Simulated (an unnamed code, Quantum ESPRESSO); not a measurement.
```json
{"subject": "Complex bands of ZnSe, zinc blende type, lattice constant set to 5.766 Å", "lattice_ang": [[4.0772, 0.0, 0.0], [0.0, 4.0772, 0.0], [0.0, 0.0, 5.766]], "atoms": [["Zn", 0.0, 0.0, 0.0], ["Se", 0.5, 0.0, 0.25], ["Zn", 0.5, 0.5, 0.5], ["Se", 0.0, 0.5, 0.75]], "method": "plane-wave DFT, LDA, GBRV ultrasoft pseudopotentials (and 2 further levels or steps)", "program": "Quantum ESPRESSO 7.5 and the unnamed code", "settings_of_one_run": "cutoff 40 Ry, fixed occupations, nbnd 30, SCF threshold 1.00e-9 Ry, gbrv-lda-1.5 potentials, 6×6×6 k-mesh, mpi ranks 2, pools 2, omp threads 1", "notes": "The gap holds only 4 points of the energy grid, so peaks are resolved roughly. A semilocal gap is too small, often by a third to a half and by more in narrow-gap crystals, so real barriers decay faster. Spin-orbit coupling is left out; depending on the atoms that carry the levels of interest, it can split and shift them by tens to hundreds of meV.", "results": {"gap_on_the_scf_mesh": "0.82 eV", "smallest_kappa_at_mid_gap_among_the_four_k_points_at_the_zone_centre": "0.060 Å⁻¹", "peak_of_the_smallest_kappa_in_the_stop_band_at_the_zone_centre": "0.060 Å⁻¹", "peak_of_the_smallest_kappa_in_the_stop_band_at_1_over_2_0": "0.224 Å⁻¹", "peak_of_the_smallest_kappa_in_the_stop_band_at_1_over_2_1_over_2": "0.375 Å⁻¹", "peak_of_the_smallest_kappa_in_the_stop_band_at_1_over_4_0": "0.230 Å⁻¹", "energy_of_the_peak_at_the_zone_centre_over_the_highest_filled_level": "0.34 eV", "peak_at_the_zone_centre_by_dft": "0.060 Å⁻¹"}}
```

Wall times in the study that this comes from, which may hold more runs than are used here (LDA, ZnSe, 4 atoms), on shared hosts:

| program | run | k-mesh | cutoff | hardware | runs | wall time |
| --- | --- | --- | --- | --- | --- | --- |
| unnamed code | SCF and transmission | 6×6×6 | 420 eV | 2 threads of Intel Xeon Platinum 8559C (Emerald Rapids) | 1 | 14 s |

Each time is that of one step. Some steps read the files of earlier runs, which need not all be listed here.

[Logs are printed without paths, hosts, clocks, repeated set-up lines and the standing remarks that a program may print on its own settings, such as how far it seeks lower states.]

[Hosts, paths, dates, database ids (printed as entryN), source tags and the programs' standing remarks are cut or masked in the printed files.]

[Maps of the electrostatic potential energy from the unnamed code leave out the sawtooth potential of an applied field or a dipole correction, so their vacuum need not be flat; planar profiles and work functions include it.]
